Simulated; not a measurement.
**Band extrema and thermoelectric coefficients of Zn4Se3S (ordered alloy, x = 0.75, cubic ordering, run in its primitive cell, cell built by hand)**

How do electrons and holes move in Zn4Se3S (ordered alloy, x = 0.75, cubic ordering, run in its primitive cell, cell built by hand)? Find the band edges, their curvature and the transport coefficients against doping.

Calculated with an electronic-structure code; DFT r2SCAN, scalar-relativistic, plane waves, PAW; PAW set soft_1.

The structure was built from a prototype and need not be the compound's stable phase.

### Step 1. The structure

Symmetry: P-43m, No. 215, cubic system. Conventional cell: a = 5.604 Å, b = 5.604 Å, c = 5.604 Å, α = 90.00°, β = 90.00°, γ = 90.00°. Nearest to Se lie 4 Zn at 2.43 Å. S has 4 Zn at 2.43 Å nearest. Nearest to Zn lie 3 Se at 2.43 Å and 1 S at 2.43 Å. Farther neighbours and most contacts between anions are not listed.

Coordinates:

```cif
data_structure
_symmetry_space_group_name_H-M 'P-43m'
_symmetry_Int_Tables_number 215
_cell_length_a 5.6035
_cell_length_b 5.6035
_cell_length_c 5.6035
_cell_angle_alpha 90.000
_cell_angle_beta 90.000
_cell_angle_gamma 90.000
_cell_volume 175.95
loop_
_atom_site_label
_atom_site_type_symbol
_atom_site_symmetry_multiplicity
_atom_site_Wyckoff_symbol
_atom_site_fract_x
_atom_site_fract_y
_atom_site_fract_z
_atom_site_occupancy
Se1 Se 3 d 0.00000 0.00000 0.50000 1
S1 S 1 b 0.50000 0.50000 0.50000 1
Zn1 Zn 4 e 0.25000 0.25000 0.75000 1
```

### Step 2. A first look on a coarse mesh

A cheap first run: it tells metal from semiconductor and sets the mesh and the occupations of what follows.

input.yaml reads:

```yaml
crystal:
  lattice:
    - [5.6035, 0.0, 0.0]
    - [0.0, 5.6035, 0.0]
    - [0.0, 0.0, 5.6035]
  atoms:
    - { symbol: Se, position: [0.0, 0.0, 0.5] }
    - { symbol: Se, position: [0.0, 0.5, 0.0] }
    - { symbol: Se, position: [0.5, 0.0, 0.0] }
    - { symbol: S, position: [0.5, 0.5, 0.5] }
    - { symbol: Zn, position: [0.25, 0.25, 0.75] }
    - { symbol: Zn, position: [0.25, 0.75, 0.25] }
    - { symbol: Zn, position: [0.75, 0.25, 0.25] }
    - { symbol: Zn, position: [0.75, 0.75, 0.75] }
kpoints:
  mp_grid: { grid: [4, 4, 4] }
hamiltonian:
  xc: r2scan
  pseudopotentials: { kind: paw, paw: { folder: soft_1 } }
scf:
  occupations: { method: gaussian, width: 0.1 }
output:
  forces: true
  stress: true
  eigenvalues: true
```

The run is started by

```console
$ dft run input.yaml --threads 4 --pin off --max-ram 9216MiB --backend cpu --events-out ev --progress --plain --runs-dir out
```

Numbers of over 12 decimals in the logs are rounded to 6 here.

The log of the run:

```text
Engine: dft, x86_64-unknown-linux-gnu
Pseudopotentials: kind: paw
Pseudopotential: Se, paw, valence charge 16, recommended cutoff 500 eV (meta_gga), soft_1/Se.paw
Pseudopotential: S, paw, valence charge 6, recommended cutoff 500 eV (meta_gga), soft_1/S.paw
Pseudopotential: Zn, paw, valence charge 12, recommended cutoff 500 eV (meta_gga), soft_1/Zn.paw
Functional definition: r2SCAN
  parameter k0 = 0.174
  parameter k1 = 0.065
  parameter a1 = 4.9479
  exchange = r2scan_x(k0 = k0, k1 = k1, a1 = a1)
  correlation = r2scan_c
Crystal: 8 atoms, lattice volume = 175.945 Å³
Basis set: ecut = 500 eV, 4457 PW (Γ), exchange–correlation on 180×180×180 points (64 copies of the dense FFT grid, shifted against one another)
Bands: 62, of which v1, the nominal top of the filled ones, is band 51 counted from 1 (50 counted from 0)
Symmetry: 24 space group operations
Space group: P-43m (ITA 215), of the structure as read, at distance tolerance 5.6e-5 Å
k-points: 10 of 64 (time reversal used)
Non-local potential: Se, projectors of the file, l = 0: 2, l = 1: 2, l = 2: 3, l = 3: 1
Non-local potential: S, projectors of the file, l = 0: 2, l = 1: 2, l = 2: 1
Non-local potential: Zn, projectors of the file, l = 0: 2, l = 1: 2, l = 2: 3, l = 3: 1
PAW form: soft (Blöchl's): semilocal exchange-correlation on the pseudo side does not see the compensation charge
PAW frozen core: Se, regenerated for the run's functional (the file was generated under x = pbe(κ = 0.804, μ = 0.219515), c = pbe(β = 0.066725))
PAW frozen core: S, regenerated for the run's functional (the file was generated under x = pbe(κ = 0.804, μ = 0.219515), c = pbe(β = 0.066725))
PAW frozen core: Zn, regenerated for the run's functional (the file was generated under x = pbe(κ = 0.804, μ = 0.219515), c = pbe(β = 0.066725))
PAW one-centre angular grid: Se, 590 points (default); XC on 160 Gauss nodes
PAW one-centre angular grid: S, 302 points (default); XC on 160 Gauss nodes
PAW one-centre angular grid: Zn, 590 points (default); XC on 160 Gauss nodes
Initial density: superposition of atomic densities (chi_scale 0.1, normalization cell, long waves kept (reshape's long-wave potential 0.02 eV rms))
Initial wavefunctions: pseudopotential atomic-orbital guess
Functional: x = r2scan, c = r2scan; τ floored in thin density (d = 2e-4 eV/Å³)
SCF iter   1: F=—  HF=-30651.048716 eV  |F-HF|=—  |Δ(HF+E_count)|=         —  Δρ=6.99e-2  dr2=4.99e0  dr2_τ=3.27e-2  ethr=3.10e-3  ⟨swp⟩=7.9  Hψ=2798  notcnv=0
preconditioner: auto → Resta (q_TF=auto, 2.491 Å⁻¹)  ε∞=4.6  [insulator: Δε(μ)=1.840 eV  Ē_g=12.566 eV  σ=0.100 eV  W_gap=1.00  n_scr=32 (ndim 8)  ℏωp=23.8 eV  f_vac=0.032  D(μ)=0.00/eV (n_scr^D=0)  ε∞_Penn≈4.6]
SCF iter   2: F=—  HF=-30649.979995 eV  |F-HF|=—  |Δ(HF+E_count)|=    1.07e0  Δρ=1.94e-2  dr2=4.95e-1  dr2_τ=9.58e-3  ethr=3.10e-3  ⟨swp⟩=2.7  Hψ=1128  notcnv=0  defer=51
SCF iter   3: F=—  HF=-30649.865929 eV  |F-HF|=—  |Δ(HF+E_count)|=   1.14e-1  Δρ=1.39e-2  dr2=2.30e-1  dr2_τ=1.80e-3  ethr=4.85e-4  ⟨swp⟩=2.0  Hψ=1050  notcnv=0  defer=30
automatic band count: iteration 3 solves 59 bands in place of 62: the levels show a gap, and the empty bands left out lie too high to hold charge; the band table lists the bands solved (type scf.n_extra_bands for more)
SCF iter   4: F=—  HF=-30649.859057 eV  |F-HF|=—  |Δ(HF+E_count)|=   6.87e-3  Δρ=4.63e-3  dr2=2.49e-2  dr2_τ=2.26e-4  ethr=2.25e-4  ⟨swp⟩=2.0  Hψ=930  notcnv=0  defer=30
SCF iter   5: F=—  HF=-30649.866860 eV  |F-HF|=—  |Δ(HF+E_count)|=   7.80e-3  Δρ=1.08e-3  dr2=1.68e-3  dr2_τ=1.24e-4  ethr=2.44e-5  ⟨swp⟩=2.0  Hψ=940  notcnv=0  defer=30
SCF iter   6: F=—  HF=-30649.866884 eV  |F-HF|=—  |Δ(HF+E_count)|=   2.36e-5  Δρ=5.34e-4  dr2=3.07e-4  dr2_τ=3.62e-6  ethr=1.65e-6  ⟨swp⟩=2.0  Hψ=1070  notcnv=0  defer=30
SCF iter   7: F=—  HF=-30649.867007 eV  |F-HF|=—  |Δ(HF+E_count)|=   1.23e-4  Δρ=1.24e-4  dr2=3.13e-5  dr2_τ=4.99e-7  ethr=3.01e-7  ⟨swp⟩=2.0  Hψ=1070  notcnv=0  defer=30
SCF iter   8: F=—  HF=-30649.866964 eV  |F-HF|=—  |Δ(HF+E_count)|=   4.30e-5  Δρ=7.84e-5  dr2=4.72e-6  dr2_τ=6.50e-8  ethr=3.06e-8  ⟨swp⟩=2.0  Hψ=1070  notcnv=0  defer=30
SCF iter   9: F=—  HF=-30649.866967 eV  |F-HF|=—  |Δ(HF+E_count)|=   2.88e-6  Δρ=1.03e-5  dr2=1.34e-7  dr2_τ=7.96e-9  ethr=4.63e-9  ⟨swp⟩=2.0  Hψ=832  notcnv=0  defer=30
SCF iter  10: F=-30649.866967 eV  HF=-30649.866967 eV  |F-HF|=1.47e-9  |Δ(HF+E_count)|=   1.11e-7  Δρ=1.90e-6  dr2=6.41e-9  dr2_τ=1.77e-10  ethr=9.80e-11  ⟨swp⟩=11.6  Hψ=2609  notcnv=0
SCF 1 converged in 10 iterations: F = -30649.866967 eV  dr2 = 6.41e-9
  greatest PAW one-centre occupation: 1.000 electrons in one spin orbital (limit 2), on the Se atom at site 1 (counted from 0), in its partial waves of l = 2
SCF converged after 10 iterations
Free energy (F): -30649.866967 eV
Harris-Foulkes:  -30649.866967 eV  (|F-HF|=1.47e-9)
Internal energy: -30649.866967 eV  (E = F + TS)
E sigma→0 (E₀):  -30649.866967 eV
Fermi energy:    7.085925 eV
--- Per-component energies (eV) ---
  E_band       = -1226.720113
  E_kinetic    = 1022.627589
  E_local      = -17166.395401  (includes V_loc(G=0)·N_el)
  E_nonlocal   = 2278.452759
  E_hartree    = 7775.528481
  E_xc         = -605.480621
  E_vxc        = -585.006574  (∫ρ·V_xc dr)
  E_paw        = -14708.045581  (= ΣΔE_a)
  E_vpaw       = -2356.448883  (= ΣTr[D̂ρ^β])
  E_aug_tail   = 0.000269  (compensation charges beyond the density's cutoff)
  E_vtau       = 28.992964  (kinetic-family band-sum trace: ∫τ·v_τ [+ j·A + Jᵃ·Aᵃ] dr)
  E_ewald      = -9240.419949
  E_core_change = -6.134514  (= ΣΔE_core)
  E_smearing   = -0.000000  (= −TS)
  E_closure    = 0.000000  (closes the sum)
  Σ components = -30649.866967   (vs F -30649.866967, Δ=0.00e0)
--- Forces (eV/Å), atoms counted from 1 ---
  atom   1  Se    -0.00000000     0.00000000    -0.00000000
  atom   2  Se    -0.00000000     0.00000000    -0.00000000
  atom   3  Se    -0.00000000     0.00000000     0.00000000
  atom   4  S     -0.00000000     0.00000000    -0.00000000
  atom   5  Zn     0.32551960     0.32551960    -0.32551960
  atom   6  Zn     0.32551960    -0.32551960     0.32551960
  atom   7  Zn    -0.32551960     0.32551960     0.32551960
  atom   8  Zn    -0.32551960    -0.32551960    -0.32551960
  max |Σ_I F_I| component: 2.78e-16 eV/Å
--- Stress (GPa, compression-positive) ---
       -0.048519       0.000000       0.000000
        0.000000      -0.048519      -0.000000
        0.000000      -0.000000      -0.048519
  P = ⅓ Tr σ = -0.0485 GPa (-0.485 kbar)
--- Band table (eV; the first three rows and the last of 10) ---
  k-point 0: bands = [... 47 lower, 3.8268, 6.0582, 6.0582, 6.0582, 8.1084, 9.3962, 9.5433, 9.5433, ... 4 higher]
  k-point 1: bands = [... 47 lower, 4.0871, 4.8791, 5.6345, 5.6345, 9.3867, 9.7799, 10.3313, 10.3780, ... 4 higher]
  k-point 2: bands = [... 47 lower, 4.7440, 4.7440, 4.8403, 4.8403, 10.5402, 10.5635, 10.6319, 10.7318, ... 4 higher]
  k-point 9: bands = [... 47 lower, 5.2419, 5.2463, 5.2463, 5.2463, 9.1508, 9.3386, 9.3386, 9.3386, ... 4 higher]
```

Run time: 12 s. Hardware: 4 threads of Intel Xeon at 2.50GHz (Skylake/Cascade Lake), shared host; peak memory 0.89 GiB; 44 s of CPU time.

Numbers from this step:

```
free energy                         : -30649.8670 eV
pressure                            : -0.04852 GPa
energy per atom                     : -3831.2334 eV
volume per atom                     : 21.99 Å³/atom
VBM k                               : 0, 0, 0
CBM k                               : 0, 0, 0
gap on the ground-state mesh        : 2.050 eV
direct gap on the ground-state mesh : 2.050 eV
```

Force by atom:

```tsv
atom	x (eV/Å)	y (eV/Å)	z (eV/Å)	size
Se1	0.000	0.000	0.000	0.000
Se2	0.000	0.000	0.000	0.000
Se3	0.000	0.000	0.000	0.000
S4	0.000	0.000	0.000	0.000
Zn5	0.326	0.326	-0.326	0.564
Zn6	0.326	-0.326	0.326	0.564
Zn7	-0.326	0.326	0.326	0.564
Zn8	-0.326	-0.326	-0.326	0.564
```

The cell starts near rest (0.0 GPa), and the mesh shows a gap of 2.05 eV.

(Part 1 of 3 ends here.)

[Launcher and loader lines and one remark on files are left out of these logs.]

[Logs are printed without paths, hosts, clocks, repeated set-up lines and the standing remarks that a program may print on its own settings, such as how far it seeks lower states.]

[Hosts, paths, dates, database ids (printed as entryN), source tags and the programs' standing remarks are cut or masked in the printed files.]
